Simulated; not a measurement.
# Simulated STM of V(110)-(2x1) missing row, part 3 of 3

Aim: Tersoff-Hamann images and vacuum spectra of V(110)-(2x1) missing row.

Plane-wave DFT, PBE-D3(BJ), built-in PAW (the session's first sound run).

So far. Step 2 (Relaxing the slab): The work function of the upper face is 3.66 eV. Step 3 (Images and spectra): Over the biases and setpoints the corrugation runs from 0.25 to 1.2 Å.

## (4) A changed input

Level of this step: plane-wave DFT, PBE-D3(BJ), built-in PAW; Tersoff-Hamann images.

A run with a changed input: it repeats the earlier run that gave the images with kpoints.mp_grid.grid from [12, 24, 1] to [3, 6, 1]; its output block differs too.

The input, input.yaml:

```yaml
crystal:
  lattice:
    - [5.2307934389, 0.0, 0.0]
    - [0.8717989065, 2.4658196744, 0.0]
    - [0.0, 0.0, 23.4063874376]
  atoms:
    - { symbol: V, position: [0.0, 0.0, 0.3631487355] }
    - { symbol: V, position: [0.5, 0.0, 0.3631487355] }
    - { symbol: V, position: [0.25, 0.5, 0.4543829118] }
    - { symbol: V, position: [0.75, 0.5, 0.4543829118] }
    - { symbol: V, position: [-0.000681094, 0.0238030856, 0.5417446887] }
    - { symbol: V, position: [0.500681094, -0.0238030856, 0.5417446887] }
    - { symbol: V, position: [0.25, 0.5, 0.6164290823] }
kpoints:
  mp_grid: { grid: [3, 6, 1] }
hamiltonian:
  xc: pbe
  dispersion: d3bj
scf:
  occupations: { method: fermi_dirac, width: 0.05 }
  convergence: { dr2_threshold: 1.0e-09 }
  n_extra_bands: 17
efield:
  axis: 3
  dipole_correction: true
  ramp_position: 0.97
  ramp_width: 0.06
output:
  band_densities: [{ e_range: [-0.5, 0] }, { e_range: [0, 0.5] }]
  write_potential: true
  write_density: true
  volumetric_format: npy
```

Launch:

```bash
$ dft run input.yaml --threads 2 --pin off --max-ram 3072MiB --backend cpu --events-out ev --progress --plain --runs-dir out
```

Numbers of over 12 decimals in the logs are rounded to 6 here.

Log:

```text
[...]
Crystal: 7 atoms, lattice volume = 301.900 Å³
Basis set: ecut = 420 eV, 5893 PW (Γ)
Bands: 63, of which v1, the nominal top of the filled ones, is band 46 counted from 1 (45 counted from 0)
Symmetry: 2 space group operations
[...]
k-points: 10 of 18
[...]
SCF iter   1: F=—  HF=-20385.311254 eV  |F-HF|=—  |Δ(HF+E_count)|=         —  Δρ=2.09e-2  dr2=1.25e1  ethr=1.77e-3  p=0.106 e·Å  D=6.34e-2 V/Å  ΔV_dip=-1.48 eV  dr2_dipole=5.13e0  V_vac-E_F(+/−)=3.38/4.87 eV  ⟨swp⟩=8.4  Hψ=2684  notcnv=0  defer=10
[...]
SCF iter  13: F=-20385.160400 eV  HF=-20385.160400 eV  |F-HF|=5.46e-11  |Δ(HF+E_count)|=  2.87e-10  Δρ=2.07e-7  dr2=1.70e-10  ethr=1.10e-12  p=0.083 e·Å  D=5.00e-2 V/Å  ΔV_dip=-1.17 eV  dr2_dipole=5.36e-11  V_vac-E_F(+/−)=3.66/4.83 eV  ⟨swp⟩=11.3  Hψ=1848  notcnv=0
SCF 1 converged in 13 iterations: F = -20385.160400 eV  dr2 = 1.70e-10
[...]
SCF converged after 13 iterations
Free energy (F): -20385.160400 eV
[...]
Internal energy: -20385.041573 eV  (E = F + TS)
E sigma→0 (E₀):  -20385.100987 eV
Entropy (-TS):   -0.118827 eV (-16.975 meV/atom)
Fermi energy:    2.444822 eV
Dipole field:    D = 0.049972 V/Å  (p = 0.083374 e·Å, saw-weighted, corrected)
Work function:   Φ+ = 3.6623 eV   Φ− = 4.8319 eV
[...]
--- Band table (eV; the first three rows and the last of 10) ---
  k-point 0: bands = [... 42 lower, 2.1405, 2.2849, 2.4881, 2.6193, 2.7494, 3.1085, 3.2880, 3.5294, ... 13 higher]
  k-point 1: bands = [... 42 lower, 2.0461, 2.1838, 2.2997, 2.3274, 2.4503, 2.6373, 2.9435, 3.0767, ... 13 higher]
  k-point 2: bands = [... 42 lower, 1.8916, 2.1157, 2.1850, 2.5238, 2.8964, 2.9439, 3.2944, 3.4107, ... 13 higher]
  k-point 9: bands = [... 42 lower, 1.8639, 2.0098, 2.0716, 2.2352, 2.3233, 2.5079, 2.8523, 3.1074, ... 13 higher]
--- Band densities, each state counted as filled ---
  window                                       electrons  max residual (eV)  cut levels
  e_range: [-0.5, 0]                            7.777778             3.9e-6           0
  e_range: [0, 0.5]                             5.444444             3.9e-5           0
```

It took 14 s on 2 threads of Arm Neoverse V1, shared host; peak memory 0.6 GiB.

```
                                    quantity  this run  earlier run  difference
              work function, upper face (eV)     3.662        3.662      1.8e-4
              work function, lower face (eV)     4.832        4.827      0.0052
               dipole along the normal (e·Å)   0.08337      0.08302      3.6e-4
              decay constant at -0.5 V (Å⁻¹)    0.9748       0.9845     -0.0097
corrugation at -0.5 V, setpoint from 3 Å (Å)    0.8441       0.8268       0.017
              decay constant at +0.5 V (Å⁻¹)     1.019       0.9709       0.048
corrugation at +0.5 V, setpoint from 3 Å (Å)    0.9941        1.095       -0.10
```

What moves beyond 0.01 in its unit (for the dipole 0.5 % and 5e-5 e·Å, for corrugations under 0.1 Å a tenth of their size): corrugation at +0.5 V, setpoint from 3 Å (-0.101 Å), decay constant at +0.5 V (+0.0481 Å⁻¹) and corrugation at -0.5 V, setpoint from 3 Å (+0.0173 Å).

The change shows in the results, which are not taken further.

## (5) A changed input: efield.ramp_width = 0.04

Another changed input: it repeats the earlier run that gave the images with efield.ramp_width from 0.06 to 0.04; its output block differs too.

Edit input.yaml of step 4 so:

```diff
@@ -14,3 +14,3 @@
 kpoints:
-  mp_grid: { grid: [3, 6, 1] }
+  mp_grid: { grid: [12, 24, 1] }
 hamiltonian:
@@ -26,3 +26,3 @@
   ramp_position: 0.97
-  ramp_width: 0.06
+  ramp_width: 0.04
 output:
```

Log:

```text
[...]
Crystal: 7 atoms, lattice volume = 301.900 Å³
Basis set: ecut = 420 eV, 5893 PW (Γ)
Bands: 63, of which v1, the nominal top of the filled ones, is band 46 counted from 1 (45 counted from 0)
Symmetry: 2 space group operations
[...]
k-points: 146 of 288
[...]
SCF iter   1: F=—  HF=-20385.394343 eV  |F-HF|=—  |Δ(HF+E_count)|=         —  Δρ=2.42e-2  dr2=1.75e1  ethr=1.77e-3  p=0.105 e·Å  D=6.31e-2 V/Å  ΔV_dip=-1.48 eV  dr2_dipole=7.02e0  V_vac-E_F(+/−)=3.41/4.89 eV  ⟨swp⟩=8.3  Hψ=39649  notcnv=0  defer=145
[...]
SCF iter  11: F=-20385.212109 eV  HF=-20385.212109 eV  |F-HF|=3.97e-10  |Δ(HF+E_count)|=   5.60e-9  Δρ=3.39e-7  dr2=8.95e-10  ethr=1.10e-12  p=0.083 e·Å  D=4.98e-2 V/Å  ΔV_dip=-1.16 eV  dr2_dipole=2.41e-11  V_vac-E_F(+/−)=3.66/4.83 eV  ⟨swp⟩=10.9  Hψ=34797  notcnv=0
SCF 1 converged in 11 iterations: F = -20385.212109 eV  dr2 = 8.95e-10
[...]
SCF converged after 11 iterations
Free energy (F): -20385.212109 eV
[...]
Internal energy: -20385.109377 eV  (E = F + TS)
E sigma→0 (E₀):  -20385.160743 eV
Entropy (-TS):   -0.102732 eV (-14.676 meV/atom)
Fermi energy:    2.429037 eV
Dipole field:    D = 0.049750 V/Å  (p = 0.083002 e·Å, saw-weighted, corrected)
Work function:   Φ+ = 3.6622 eV   Φ− = 4.8266 eV
[...]
--- Band table (eV; the first three rows and the last of 146) ---
  k-point 0: bands = [... 42 lower, 2.1279, 2.2794, 2.4770, 2.6071, 2.7200, 3.0968, 3.2635, 3.5172, ... 13 higher]
  k-point 1: bands = [... 42 lower, 2.1275, 2.2820, 2.4388, 2.6180, 2.7065, 3.0146, 3.2537, 3.4280, ... 13 higher]
  k-point 2: bands = [... 42 lower, 2.1123, 2.2383, 2.3922, 2.6004, 2.7100, 2.8440, 3.0840, 3.3299, ... 13 higher]
  k-point 145: bands = [... 42 lower, 1.9689, 2.1876, 2.5493, 2.5973, 2.7197, 2.9004, 3.3143, 3.5811, ... 13 higher]
--- Band densities, each state counted as filled ---
  window                                       electrons  max residual (eV)  cut levels
  e_range: [-0.5, 0]                            7.326389             7.0e-6           0
  e_range: [0, 0.5]                             4.743056             3.5e-5           0
```

Wall time 3.3 min (2 threads); peak memory 2.7 GiB; 6.6 min of CPU time.

Numbers from this step:

```
dipole along the normal        : 0.08300 e·Å
step between the vacuum levels : -1.164 eV
```

Tip height over the top atom over a1 and a2. Constant current at the density 4.439e-04 e/Å^3, sample bias -0.5 V.

Ten even steps from '_' (2.43 Å) to '@' (3.24 Å):
```
**%%%%@@@@@@@@%%%%**++--..____..--++
**%%@@@@@@@@@@%%%%**++--..____..--++
**%%@@@@@@@@@@%%##**++--..____..--++
##%%@@@@@@@@@@%%##**++--..____..--++
**%%@@@@@@@@@@%%##**++--..____..--++
**%%@@@@@@@@@@%%%%**++--..____..--++
**%%@@@@@@@@@@%%%%**++--..____..--++
**%%@@@@@@@@@@@@%%**++--..____..--++
**%%@@@@@@@@@@@@%%**++--..____..--++
**%%@@@@@@@@@@@@%%**++--..____..--++
**%%%%@@@@@@@@@@%%**++--..____..--++
**%%%%@@@@@@@@@@%%**++--..____..--++
**##%%@@@@@@@@@@%%**++--..____..--++
**##%%@@@@@@@@@@%%##++--..____..--++
**##%%@@@@@@@@@@%%**++--..____..--++
**%%%%@@@@@@@@@@%%**++--..____..--++
**%%%%@@@@@@@@%%%%**++--..____..--++
**%%%%@@@@@@@@%%%%**++--..____..--++
```
Columns: a1 from 0 to 0.944; rows upwards: a2 from 0 to 0.944.

Tip height over the top atom over a1 and a2. Constant current at the density 4.827e-04 e/Å^3, sample bias +0.5 V.

Ten even steps from '0' (2.21 Å) to '9' (3.28 Å):
```
789999998753100135
789999998753100135
789999998754100135
688999998754200135
688999998754200135
688999998753200135
688999988753100135
688999988753100135
688999988653100135
788999988653100135
788999988653100135
789999988653100235
789999988653100245
789999988653100245
789999998753100145
789999998753100135
789999998753100135
789999998753100135
```
Columns: a1 from 0 to 0.944; rows upwards: a2 from 0 to 0.944.

```
                                    quantity  this run  earlier run  difference
              work function, upper face (eV)     3.662        3.662      6.5e-5
              work function, lower face (eV)     4.827        4.827     -1.1e-4
               dipole along the normal (e·Å)   0.08300      0.08302     -1.3e-5
              decay constant at -0.5 V (Å⁻¹)    0.9845       0.9845      4.5e-6
corrugation at -0.5 V, setpoint from 3 Å (Å)    0.8268       0.8268      3.8e-6
              decay constant at +0.5 V (Å⁻¹)    0.9709       0.9709      3.2e-6
corrugation at +0.5 V, setpoint from 3 Å (Å)     1.095        1.095     -2.1e-6
```

Nothing in the table moves by 0.01 in its unit (for the dipole 0.5 % and 5e-5 e·Å). The run took 11 SCF cycles against 12.

## (6) Results

| Item | Value |
| --- | --- |
| work function | 3.66 eV |
| filled states, sample bias -0.1 V, setpoint the mean density at 3 Å | corrugation 1.2 Å, highest over V |
| filled states, sample bias -0.1 V, setpoint the mean density at 5 Å | corrugation 0.39 Å, highest 1.0 Å off the nearest upper atom (V) |
| filled states, sample bias -0.5 V, setpoint the mean density at 3 Å | corrugation 0.83 Å, highest over V |
| filled states, sample bias -0.5 V, setpoint the mean density at 5 Å | corrugation 0.26 Å, highest 1.0 Å off the nearest upper atom (V) |
| filled states, sample bias -1 V, setpoint the mean density at 3 Å | corrugation 0.71 Å, highest over V |
| filled states, sample bias -1 V, setpoint the mean density at 5 Å | corrugation 0.25 Å, highest 1.3 Å off the nearest upper atom (V) |
| empty states, sample bias +0.1 V, setpoint the mean density at 3 Å | corrugation 1.1 Å, highest 1.3 Å off the nearest upper atom (V) |
| empty states, sample bias +0.1 V, setpoint the mean density at 5 Å | corrugation 0.40 Å, highest 1.3 Å off the nearest upper atom (V) |
| empty states, sample bias +0.5 V, setpoint the mean density at 3 Å | corrugation 1.1 Å, highest 1.3 Å off the nearest upper atom (V) |
| empty states, sample bias +0.5 V, setpoint the mean density at 5 Å | corrugation 0.34 Å, highest 1.3 Å off the nearest upper atom (V) |
| empty states, sample bias +1 V, setpoint the mean density at 3 Å | corrugation 1.2 Å, highest 1.3 Å off the nearest upper atom (V) |
| empty states, sample bias +1 V, setpoint the mean density at 5 Å | corrugation 0.39 Å, highest 1.3 Å off the nearest upper atom (V) |

What this shows: The bright spots lie over V or, by bias and height, over a point to the side of V or, by bias and height, over a site between the upper atoms in the filled states and over a site between the upper atoms in the empty states, with corrugations from 0.25 to 1.2 Å. Between 3 and 5 Å the density falls as exp(−2κz) with κ from 0.94 to 1.01 Å⁻¹, so the current drops by a factor of 6.5 to 7.6 per ångström. Windows of 0.1 eV or less hold few states of the mesh, so their images are sensitive to sampling. The Tersoff-Hamann model takes an s-wave tip and leaves out forces between tip and sample. The in-plane cell was held at the value typed in, not relaxed. The main runs have no spin polarisation; a magnetic state could lie lower and would change these results.

[Logs are printed without paths, hosts, clocks, repeated set-up lines and the standing remarks that a program may print on its own settings, such as how far it seeks lower states.]

[Hosts, paths, dates, database ids (printed as entryN), source tags and the programs' standing remarks are cut or masked in the printed files.]
